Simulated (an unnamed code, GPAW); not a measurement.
## Na/Al(111): converging a work function

How do cutoff, mesh, smearing and the dipole layer change the work function of Na/Al(111)?

Calculated with GPAW 26.7.0 and the unnamed code; unnamed-code plane waves; slab in vacuum with a dipole correction, relaxation, in the first sound run; inputs show where later runs differ.

**1. The structure**

The cell holds 17 atoms: 16 Al and 1 Na. Cell: a = 5.728 Å, b = 5.728 Å, c = 23.534 Å, α = 90.0°, β = 90.0°, γ = 60.0°. Vacuum lies along c.

**2. Relaxing the atoms**

Forces are removed first; all later runs use this geometry. The lowest 8 atoms are held at bulk positions and keep their forces.

Input file input.yaml:

```yaml
crystal:
  lattice:
    - [5.7275649276, 0.0, 0.0]
    - [2.8637824638, 4.9602167291, 0.0]
    - [0.0, 0.0, 23.5342168626]
  atoms:
    - { symbol: Al, position: [0.0, 0.0, 0.2974392579] }
    - { symbol: Al, position: [0.1666666666, 0.1666666666, 0.3967953829] }
    - { symbol: Al, position: [0.3333333334, 0.3333333334, 0.4961515078] }
    - { symbol: Al, position: [0.0, 0.0, 0.5955076327] }
    - { symbol: Al, position: [0.0, 0.5, 0.2974392579] }
    - { symbol: Al, position: [0.1666666667, 0.6666666666, 0.3967953829] }
    - { symbol: Al, position: [0.3333333334, 0.8333333334, 0.4961515078] }
    - { symbol: Al, position: [0.0, 0.5, 0.5955076327] }
    - { symbol: Al, position: [0.5, 0.0, 0.2974392579] }
    - { symbol: Al, position: [0.6666666666, 0.1666666666, 0.3967953829] }
    - { symbol: Al, position: [0.8333333334, 0.3333333334, 0.4961515078] }
    - { symbol: Al, position: [0.5, 0.0, 0.5955076327] }
    - { symbol: Al, position: [0.5, 0.5, 0.2974392579] }
    - { symbol: Al, position: [0.6666666666, 0.6666666666, 0.3967953829] }
    - { symbol: Al, position: [0.8333333333, 0.8333333334, 0.4961515078] }
    - { symbol: Al, position: [0.5, 0.5, 0.5955076327] }
    - { symbol: Na, position: [0.3333333333, 0.3333333333, 0.7025607421] }
kpoints:
  mp_grid: { grid: [7, 7, 1] }
hamiltonian:
  xc: pbe
scf:
  occupations: { method: fermi_dirac, width: 0.1 }
efield:
  axis: 3
  dipole_correction: true
  ramp_width: 0.05
relax:
  f_tol: 0.02
  max_steps: 60
  constraints: [{ sites: [0, 1, 4, 5, 8, 9, 12, 13] }]
output:
  write_potential: true
  write_density: true
  volumetric_format: npy
```

Started as:

```
$ dft run input.yaml --threads 4 --pin off --max-ram 8192MiB --backend cpu --events-out ev --progress --plain --runs-dir out
```

Numbers of over 12 decimals in the logs are rounded to 6 here.

Output:

```text
Engine: dft, aarch64-unknown-linux-gnu
Pseudopotentials: kind: paw
Pseudopotential: Al, paw, valence charge 3, recommended cutoff 420 eV (normal), Al.paw
Pseudopotential: Na, paw, valence charge 9, recommended cutoff 420 eV (normal), Na.paw
Functional definition: PBE
  parameter kappa = 0.804
  parameter beta = 0.066725
  exchange = pbe_x(kappa = kappa, mu = beta*pi^2/3)
  correlation = pbe_c(beta = beta)
Crystal: 17 atoms, lattice volume = 668.606 Å³
Basis set: ecut = 420 eV, 13219 PW (Γ), exchange–correlation on 80×80×320 points (8 copies of the dense FFT grid, shifted against one another)
Bands: 46, of which v1, the nominal top of the filled ones, is band 29 counted from 1 (28 counted from 0)
Symmetry: 6 space group operations
Space group: P3m1 (ITA 156), of the structure as read, at distance tolerance 8.7e-5 Å
k-points: 8 of 49 (time reversal used)
Non-local potential: Al, projectors of the file, l = 0: 2, l = 1: 2, l = 2: 1
Non-local potential: Na, projectors of the file, l = 0: 3, l = 1: 2, l = 2: 1
PAW form: soft (Blöchl's): semilocal exchange-correlation on the pseudo side does not see the compensation charge
PAW one-centre angular grid: Al, 110 points (default); XC on 64 Gauss nodes
PAW one-centre angular grid: Na, 110 points (default); XC on 64 Gauss nodes
Initial density: superposition of atomic densities (neutral atoms: chi_scale 0, normalization atom), corrected by the library's trained network
Initial wavefunctions: pseudopotential atomic-orbital guess
Functional: x = pbe(κ = 0.804, μ = 0.219515), c = pbe(β = 0.066725)
SCF iter   1: F=—  HF=-10083.803590 eV  |F-HF|=—  |Δ(HF+E_count)|=         —  Δρ=2.69e-3  dr2=2.60e0  ethr=1.77e-3  p=0.446 e·Å  D=1.21e-1 V/Å  ΔV_dip=-2.84 eV  dr2_dipole=2.17e0  V_vac-E_F(+/−)=1.16/4.00 eV  ⟨swp⟩=19.1  Hψ=3066  notcnv=0  defer=3
efield: sawtooth ramp at fractional position 0.9750 (placed from the atoms, in the widest stretch of the axis that holds none; the zero of the levels goes with the place), width 0.0500; the density the first Hamiltonian is built on has a dipole p = 0.446 e·Å; the dipole correction subtracts the counter field D = 1.21e-1 V/Å, which shifts the + side's vacuum level by -2.84 eV against the − side's; the planar-averaged density in the ramp window peaks in size at 8.9e-5 e/Å³
preconditioner: auto → LDOS  [metal: Δε(μ)=0.065 eV  Ē_g=5.983 eV  σ=0.100 eV  W_gap=0.16  n_scr=66 (ndim 8)  ℏωp=10.1 eV  f_vac=0.453  D(μ)=9.29/eV (n_scr^D=52)  β→1.0]
SCF iter   2: F=—  HF=-10083.656853 eV  |F-HF|=—  |Δ(HF+E_count)|=   1.47e-1  Δρ=9.65e-4  dr2=8.51e-2  ethr=1.77e-3  p=0.395 e·Å  D=1.07e-1 V/Å  ΔV_dip=-2.52 eV  dr2_dipole=7.17e-2  V_vac-E_F(+/−)=1.55/4.06 eV  ⟨swp⟩=3.8  Hψ=572  notcnv=0  defer=3
SCF iter   3: F=—  HF=-10083.653048 eV  |F-HF|=—  |Δ(HF+E_count)|=   3.80e-3  Δρ=3.96e-4  dr2=1.43e-2  ethr=1.49e-4  p=0.360 e·Å  D=9.73e-2 V/Å  ΔV_dip=-2.29 eV  dr2_dipole=8.81e-3  V_vac-E_F(+/−)=1.77/4.06 eV  ⟨swp⟩=2.6  Hψ=488  notcnv=0  defer=4
SCF iter   4: F=—  HF=-10083.653033 eV  |F-HF|=—  |Δ(HF+E_count)|=   1.52e-5  Δρ=1.06e-4  dr2=2.15e-3  ethr=2.51e-5  p=0.346 e·Å  D=9.37e-2 V/Å  ΔV_dip=-2.20 eV  dr2_dipole=1.70e-3  V_vac-E_F(+/−)=1.86/4.07 eV  ⟨swp⟩=2.9  Hψ=567  notcnv=0  defer=3
SCF iter   5: F=—  HF=-10083.652730 eV  |F-HF|=—  |Δ(HF+E_count)|=   3.03e-4  Δρ=9.05e-5  dr2=8.40e-4  ethr=3.78e-6  p=0.320 e·Å  D=8.67e-2 V/Å  ΔV_dip=-2.04 eV  dr2_dipole=5.70e-4  V_vac-E_F(+/−)=2.03/4.07 eV  ⟨swp⟩=2.4  Hψ=557  notcnv=0  defer=3
SCF iter   6: F=—  HF=-10083.652711 eV  |F-HF|=—  |Δ(HF+E_count)|=   1.86e-5  Δρ=3.24e-5  dr2=1.96e-4  ethr=1.47e-6  p=0.320 e·Å  D=8.67e-2 V/Å  ΔV_dip=-2.04 eV  dr2_dipole=1.73e-4  V_vac-E_F(+/−)=2.03/4.07 eV  ⟨swp⟩=1.1  Hψ=365  notcnv=0  defer=3
SCF iter   7: F=—  HF=-10083.652695 eV  |F-HF|=—  |Δ(HF+E_count)|=   1.66e-5  Δρ=7.92e-6  dr2=2.01e-5  ethr=3.44e-7  p=0.322 e·Å  D=8.71e-2 V/Å  ΔV_dip=-2.05 eV  dr2_dipole=1.64e-5  V_vac-E_F(+/−)=2.02/4.07 eV  ⟨swp⟩=1.4  Hψ=377  notcnv=0  defer=2
SCF iter   8: F=-10083.652692 eV  HF=-10083.652693 eV  |F-HF|=4.57e-7  |Δ(HF+E_count)|=   1.90e-6  Δρ=2.22e-6  dr2=3.69e-7  ethr=1.75e-8  p=0.323 e·Å  D=8.74e-2 V/Å  ΔV_dip=-2.06 eV  dr2_dipole=1.64e-7  V_vac-E_F(+/−)=2.01/4.07 eV  ⟨swp⟩=12.2  Hψ=2849  notcnv=0
SCF 1 converged in 8 iterations: F = -10083.652692 eV  dr2 = 3.69e-7
  greatest PAW one-centre occupation: 0.999 electrons in one spin orbital (limit 2), on the Na atom at site 16 (counted from 0), in its partial waves of l = 0
relax step   1: F+E_penalty+E_count = -10083.65269229 eV  Δ(F+E_penalty+E_count) = +0.000e0 eV  max|allowed force component| = 2.491e-1 eV/Å  Δτ_max = 0.0000 Å  (8 SCF iters, dr2 threshold 1.00e-5 eV, accepted)
Initial density: handed on by an earlier stage of this run
Initial wavefunctions: those handed on with the density
iter 1 solved again at ethr=4.34e-5 eV; its pass at ethr=3.10e-3 eV (dr2=2.47e-2 eV) is discarded
SCF iter   1: F=—  HF=-10083.676632 eV  |F-HF|=—  |Δ(HF+E_count)|=         —  Δρ=6.60e-4  dr2=2.14e-2  ethr=4.34e-5  p=0.323 e·Å  D=8.74e-2 V/Å  ΔV_dip=-2.06 eV  dr2_dipole=2.05e-3  V_vac-E_F(+/−)=2.01/4.07 eV  ⟨swp⟩=1.9  Hψ=1047  notcnv=0  defer=4
efield: sawtooth ramp at fractional position 0.9750 (handed on by an earlier solve), width 0.0500; the density the first Hamiltonian is built on has a dipole p = 0.323 e·Å; the dipole correction subtracts the counter field D = 8.74e-2 V/Å, which shifts the + side's vacuum level by -2.06 eV against the − side's; the planar-averaged density in the ramp window peaks in size at 8.0e-6 e/Å³
preconditioner: auto → LDOS  [metal: Δε(μ)=0.022 eV  Ē_g=6.080 eV  σ=0.100 eV  W_gap=0.05  n_scr=66 (ndim 8)  ℏωp=10.1 eV  f_vac=0.443  D(μ)=8.90/eV (n_scr^D=52)  β→1.0]
SCF iter   2: F=—  HF=-10083.673579 eV  |F-HF|=—  |Δ(HF+E_count)|=   3.05e-3  Δρ=3.74e-4  dr2=2.41e-3  ethr=3.76e-5  p=0.320 e·Å  D=8.66e-2 V/Å  ΔV_dip=-2.04 eV  dr2_dipole=3.00e-4  V_vac-E_F(+/−)=2.03/4.07 eV  ⟨swp⟩=2.0  Hψ=541  notcnv=0  defer=4
SCF iter   3: F=—  HF=-10083.673380 eV  |F-HF|=—  |Δ(HF+E_count)|=   1.99e-4  Δρ=8.05e-5  dr2=2.63e-4  ethr=4.22e-6  p=0.321 e·Å  D=8.69e-2 V/Å  ΔV_dip=-2.04 eV  dr2_dipole=1.22e-5  V_vac-E_F(+/−)=2.02/4.07 eV  ⟨swp⟩=2.0  Hψ=631  notcnv=0  defer=4
SCF iter   4: F=—  HF=-10083.673349 eV  |F-HF|=—  |Δ(HF+E_count)|=   3.17e-5  Δρ=1.84e-5  dr2=1.43e-5  ethr=4.62e-7  p=0.321 e·Å  D=8.69e-2 V/Å  ΔV_dip=-2.05 eV  dr2_dipole=1.36e-7  V_vac-E_F(+/−)=2.02/4.07 eV  ⟨swp⟩=2.1  Hψ=514  notcnv=0  defer=4
[...]
SCF iter   4: F=—  HF=-10083.678478 eV  |F-HF|=—  |Δ(HF+E_count)|=   9.20e-7  Δρ=8.56e-6  dr2=1.80e-6  ethr=3.61e-8  p=0.320 e·Å  D=8.65e-2 V/Å  ΔV_dip=-2.04 eV  dr2_dipole=1.55e-9  V_vac-E_F(+/−)=2.03/4.07 eV  ⟨swp⟩=2.0  Hψ=590  notcnv=0  defer=4
SCF iter   5: F=-10083.678479 eV  HF=-10083.678479 eV  |F-HF|=9.91e-9  |Δ(HF+E_count)|=   4.77e-7  Δρ=2.28e-6  dr2=1.51e-7  ethr=1.93e-9  p=0.320 e·Å  D=8.66e-2 V/Å  ΔV_dip=-2.04 eV  dr2_dipole=8.58e-10  V_vac-E_F(+/−)=2.03/4.07 eV  ⟨swp⟩=11.9  Hψ=2756  notcnv=0
SCF 3 converged in 5 iterations: F = -10083.678479 eV  dr2 = 1.51e-7
relax step   3: F+E_penalty+E_count = -10083.67847859 eV  Δ(F+E_penalty+E_count) = -5.130e-3 eV  max|allowed force component| = 2.368e-2 eV/Å  Δτ_max = 0.0381 Å  (5 SCF iters, dr2 threshold 1.10e-6 eV, accepted)
SCF iter   1: F=—  HF=-10083.678870 eV  |F-HF|=—  |Δ(HF+E_count)|=         —  Δρ=8.21e-5  dr2=3.00e-4  ethr=2.83e-6  p=0.320 e·Å  D=8.66e-2 V/Å  ΔV_dip=-2.04 eV  dr2_dipole=2.64e-6  V_vac-E_F(+/−)=2.03/4.06 eV  ⟨swp⟩=2.2  Hψ=850  notcnv=0  defer=4
efield: sawtooth ramp at fractional position 0.9750 (handed on by an earlier solve), width 0.0500; the density the first Hamiltonian is built on has a dipole p = 0.320 e·Å; the dipole correction subtracts the counter field D = 8.66e-2 V/Å, which shifts the + side's vacuum level by -2.04 eV against the − side's; the planar-averaged density in the ramp window peaks in size at 9.3e-6 e/Å³
preconditioner: auto → LDOS  [metal: Δε(μ)=0.034 eV  Ē_g=6.075 eV  σ=0.100 eV  W_gap=0.09  n_scr=66 (ndim 8)  ℏωp=10.1 eV  f_vac=0.440  D(μ)=8.89/eV (n_scr^D=52)  β→1.0]
SCF iter   2: F=—  HF=-10083.678837 eV  |F-HF|=—  |Δ(HF+E_count)|=   3.38e-5  Δρ=2.99e-5  dr2=1.30e-5  ethr=5.26e-7  p=0.319 e·Å  D=8.63e-2 V/Å  ΔV_dip=-2.03 eV  dr2_dipole=2.04e-6  V_vac-E_F(+/−)=2.03/4.06 eV  ⟨swp⟩=2.0  Hψ=487  notcnv=0  defer=4
SCF iter   3: F=—  HF=-10083.678717 eV  |F-HF|=—  |Δ(HF+E_count)|=   1.20e-4  Δρ=1.09e-5  dr2=3.75e-6  ethr=2.27e-8  p=0.319 e·Å  D=8.64e-2 V/Å  ΔV_dip=-2.03 eV  dr2_dipole=2.77e-7  V_vac-E_F(+/−)=2.03/4.06 eV  ⟨swp⟩=2.9  Hψ=782  notcnv=0  defer=4
SCF iter   4: F=—  HF=-10083.678717 eV  |F-HF|=—  |Δ(HF+E_count)|=   1.45e-7  Δρ=2.21e-6  dr2=1.12e-7  ethr=6.57e-9  p=0.319 e·Å  D=8.65e-2 V/Å  ΔV_dip=-2.03 eV  dr2_dipole=2.09e-8  V_vac-E_F(+/−)=2.03/4.06 eV  ⟨swp⟩=2.6  Hψ=552  notcnv=0  defer=4
SCF iter   5: F=-10083.678717 eV  HF=-10083.678717 eV  |F-HF|=3.62e-9  |Δ(HF+E_count)|=   5.70e-8  Δρ=7.29e-7  dr2=1.57e-8  ethr=1.75e-10  p=0.320 e·Å  D=8.65e-2 V/Å  ΔV_dip=-2.04 eV  dr2_dipole=8.16e-10  V_vac-E_F(+/−)=2.03/4.06 eV  ⟨swp⟩=10.6  Hψ=2505  notcnv=0
SCF 4 converged in 5 iterations: F = -10083.678717 eV  dr2 = 1.57e-8
relax step   4: F+E_penalty+E_count = -10083.67871678 eV  Δ(F+E_penalty+E_count) = -2.382e-4 eV  max|allowed force component| = 3.523e-3 eV/Å  Δτ_max = 0.0158 Å  (5 SCF iters, accepted)
NSCF: frozen V_eff on 8 k-points
the band table was solved once a step of the walk had ended and its energy, with any forces and stress, was formed, with the checks that follow a solve (2371 applications of the Hamiltonian). They found nothing against the state; the energy, forces and stress were not computed again (output.eigenvalues in the input reference)
WARN: The output density's exchange-correlation potential varies sharply where the density is thin. Do not read a vacuum level from v_tot or v_xc, or from such a field of the output density. On a cell that repeats whose density bears no net charge and no dipole along the vacuum's axis use v_es (v_loc + v_h of the components); under efield.dipole_correction with no amplitude use v_es + v_field, which holds any externa [...]
SCF converged after 5 iterations
Free energy (F): -10083.678717 eV
Harris-Foulkes:  -10083.678717 eV  (|F-HF|=3.62e-9)
Internal energy: -10083.393131 eV  (E = F + TS)
E sigma→0 (E₀):  -10083.535924 eV
Entropy (-TS):   -0.285586 eV (-16.799 meV/atom)
Fermi energy:    1.603629 eV
Dipole field:    D = 0.086513 V/Å  (p = 0.319663 e·Å, saw-weighted, corrected)
Work function:   Φ+ = 2.0285 eV   Φ− = 4.0648 eV
Levels:          The Fermi level and band energies are counted from a zero that moves with the ramp; work functions are not
--- Per-component energies (eV) ---
  E_band       = -370.669638
  E_kinetic    = 469.600227
  E_local      = -12162.782942  (includes V_loc(G=0)·N_el)
  E_nonlocal   = 281.796424
  E_hartree    = 5819.192265
  E_xc         = -665.539307
  E_vxc        = -501.098898  (∫ρ·V_xc dr)
  E_paw        = -7739.939904  (= ΣΔE_a)
  E_vpaw       = -98.054254  (= ΣTr[D̂ρ^β])
  E_aug_tail   = -0.000066  (compensation charges beyond the density's cutoff)
  E_efield     = 0.013828  (sawtooth field / dipole correction)
  E_vefield    = 1.490927  (∫n·V_field dr)
  E_ewald      = 3914.266344
  E_smearing   = -0.285586  (= −TS)
  E_closure    = -0.000000  (closes the sum)
  Σ components = -10083.678717   (vs F -10083.678717, Δ=0.00e0)
--- Forces (eV/Å), atoms counted from 1 ---
  atom   1  Al     0.00000000    -0.00000000    -0.04260352
  atom   2  Al     0.00757352     0.00437257     0.04346046
  atom   3  Al     0.00000000     0.00000000     0.00352270
  atom   4  Al    -0.00000000    -0.00000000     0.00117090
  atom   5  Al    -0.00381779     0.00220420    -0.04987514
  atom   6  Al     0.00000000    -0.00874514     0.04346046
  atom   7  Al     0.00004175    -0.00002411    -0.00070693
  atom   8  Al    -0.00096608     0.00055777    -0.00044611
  atom   9  Al     0.00000000    -0.00440841    -0.04987514
  atom  10  Al    -0.00757352     0.00437257     0.04346046
  atom  11  Al    -0.00000000     0.00004821    -0.00070693
  atom  12  Al    -0.00000000    -0.00111554    -0.00044611
  atom  13  Al     0.00381779     0.00220420    -0.04987514
  atom  14  Al     0.00000000     0.00000000     0.06180624
  atom  15  Al    -0.00004175    -0.00002411    -0.00070693
  atom  16  Al     0.00096608     0.00055777    -0.00044611
  atom  17  Na    -0.00000000     0.00000000    -0.00124248
  max |Σ_I F_I| component: 4.93e-5 eV/Å
--- Band table (eV; the first three rows and the last of 8) ---
  k-point 0: bands = [... 25 lower, -0.3751, -0.3751, 0.5934, 1.4038, 1.4038, 1.4320, 1.6339, 1.6339, ... 13 higher]
  k-point 1: bands = [... 25 lower, 0.2661, 0.2741, 0.7059, 0.8832, 0.8946, 1.1288, 2.0033, 2.2438, ... 13 higher]
  k-point 2: bands = [... 25 lower, 0.4711, 0.9849, 1.0792, 1.4513, 1.4589, 1.5707, 2.3467, 2.5351, ... 13 higher]
  k-point 7: bands = [... 25 lower, 0.8553, 0.9371, 1.9606, 2.4511, 2.5150, 2.6053, 2.9887, 3.0654, ... 13 higher]
--- Relaxed structure (4 steps of the walk, 4 accepted, 0 SCFs on fresh bases) ---
  F+E_penalty+E_count = -10083.67871678 eV   max|allowed force component| = 3.523e-3 eV/Å
  atoms:
    - { symbol: Al, position: [1.6326809185497756e-17, 1.7287209725322222e-17, 0.297439] }
    - { symbol: Al, position: [0.166667, 0.166667, 0.396795] }
    - { symbol: Al, position: [0.333333, 0.333333, 0.495687] }
    - { symbol: Al, position: [1.6326809185497756e-17, 1.7287209725322222e-17, 0.599431] }
    - { symbol: Al, position: [0.0, 0.5, 0.297439] }
    - { symbol: Al, position: [0.166667, 0.666667, 0.396795] }
    - { symbol: Al, position: [0.331493, 0.834254, 0.495557] }
    - { symbol: Al, position: [-0.00333, 0.501665, 0.594625] }
    - { symbol: Al, position: [0.5, 1.7287209725322222e-17, 0.297439] }
    - { symbol: Al, position: [0.666667, 0.166667, 0.396795] }
    - { symbol: Al, position: [0.834254, 0.331493, 0.495557] }
    - { symbol: Al, position: [0.501665, -0.00333, 0.594625] }
    - { symbol: Al, position: [0.5, 0.5, 0.297439] }
    - { symbol: Al, position: [0.666667, 0.666667, 0.396795] }
    - { symbol: Al, position: [0.834254, 0.834254, 0.495557] }
    - { symbol: Al, position: [0.501665, 0.501665, 0.594625] }
    - { symbol: Na, position: [0.333333, 0.333333, 0.705944] }
```

Wall time 40 s (4 threads of Arm Neoverse N1, shared host); peak memory 1 GiB.

Relaxation path:

```tsv
step	energy less that of the first step (eV)	largest force component (eV/Å)
1	0.0000	0.2491
2	-0.0207	0.1328
3	-0.0258	0.0237
4	-0.0260	0.0035
```

The run keeps the 6 symmetry operations that it works with, so distortions that break them were not tested.

The atoms that moved most (Å):

```tsv
atom	dx	dy	dz	length
Al4	0.000	0.000	0.092	0.092
Na17	0.000	0.000	0.080	0.080
Al8	-0.014	0.008	-0.021	0.027
Al16	0.014	0.008	-0.021	0.027
Al12	0.000	-0.017	-0.021	0.027
Al11	0.000	-0.009	-0.014	0.017
Al7	-0.008	0.005	-0.014	0.017
Al15	0.008	0.005	-0.014	0.017
```

This step gave:

| Quantity | Value |
| --- | --- |
| free energy | -10083.6787 eV |
| smearing term TS | 0.2856 eV |
| symmetry operations | 6 |
| upper work function | 2.028 eV |
| lower work function | 4.065 eV |
| dipole along the normal | 0.3197 e·Å |
| dipole field | 0.08651 V/Å |
| vacuum level above | 3.632 eV |
| vacuum level below | 5.668 eV |

The electrostatic potential energy of an electron (with the applied field's), less the Fermi level, planar mean oscillates, so the rows of the table below give means over windows of 1 Å about each position, cut where the curve ends. Its maxima inside the range that stand out by 2 % of the span (Å: eV): 0.6: 4.06, 8.2: -0.544, 10.4: -0.585, 12.8: -0.399, 15.6: 2.23. Its minima: 7.1: -7.25, 9.4: -7.40, 11.6: -7.39, 14.0: -7.26, 16.6: -1.11.

The electrostatic potential energy of an electron (with the applied field's), less the Fermi level, planar mean by z; means over each step:

z (Å), electrostatic potential energy of an electron (with the applied field's), less the Fermi level, planar mean (eV) and a bar from the least value:
```
        0       3.49 ############################
        1       4.05 ##############################
        2       4.06 ##############################
        3       4.06 ##############################
        4       4.03 ##############################
        5       3.59 #############################
        6      -0.75 #################
        7      -6.90 
        8      -2.27 #############
        9      -6.16 ##
       10      -4.22 #######
       11      -4.20 #######
       12      -6.18 ##
       13      -2.10 #############
       14      -6.86 
       15      -1.10 ################
       16       1.23 ######################
       17      -0.04 ###################
       18       1.61 #######################
       19       1.93 ########################
       20       2.01 ########################
       21       2.03 ########################
       22       2.03 ########################
       23       2.22 #########################
```

Table of valence density, planar mean by z:

z (Å), valence density, planar mean (e/Å³) and a bar:
```
        2      0.000 
        3      0.000 
        4      0.001 
        5      0.012 ##
        6      0.104 #################
        7      0.184 ##############################
        8      0.177 #############################
        9      0.181 #############################
       10      0.185 ##############################
       11      0.184 ##############################
       12      0.181 #############################
       13      0.174 ############################
       14      0.182 ##############################
       15      0.119 ###################
       16      0.063 ##########
       17      0.167 ###########################
       18      0.004 #
       19      0.001 
       20      0.000 
       21      0.000 
       22      0.000
```

The relaxation lowered the energy of the cell by 0.0260 eV.

[end of part 1 of 3]

[Logs are printed without paths, hosts, clocks, repeated set-up lines and the standing remarks that a program may print on its own settings, such as how far it seeks lower states.]

[Hosts, paths, dates, database ids (printed as entryN), source tags and the programs' standing remarks are cut or masked in the printed files.]
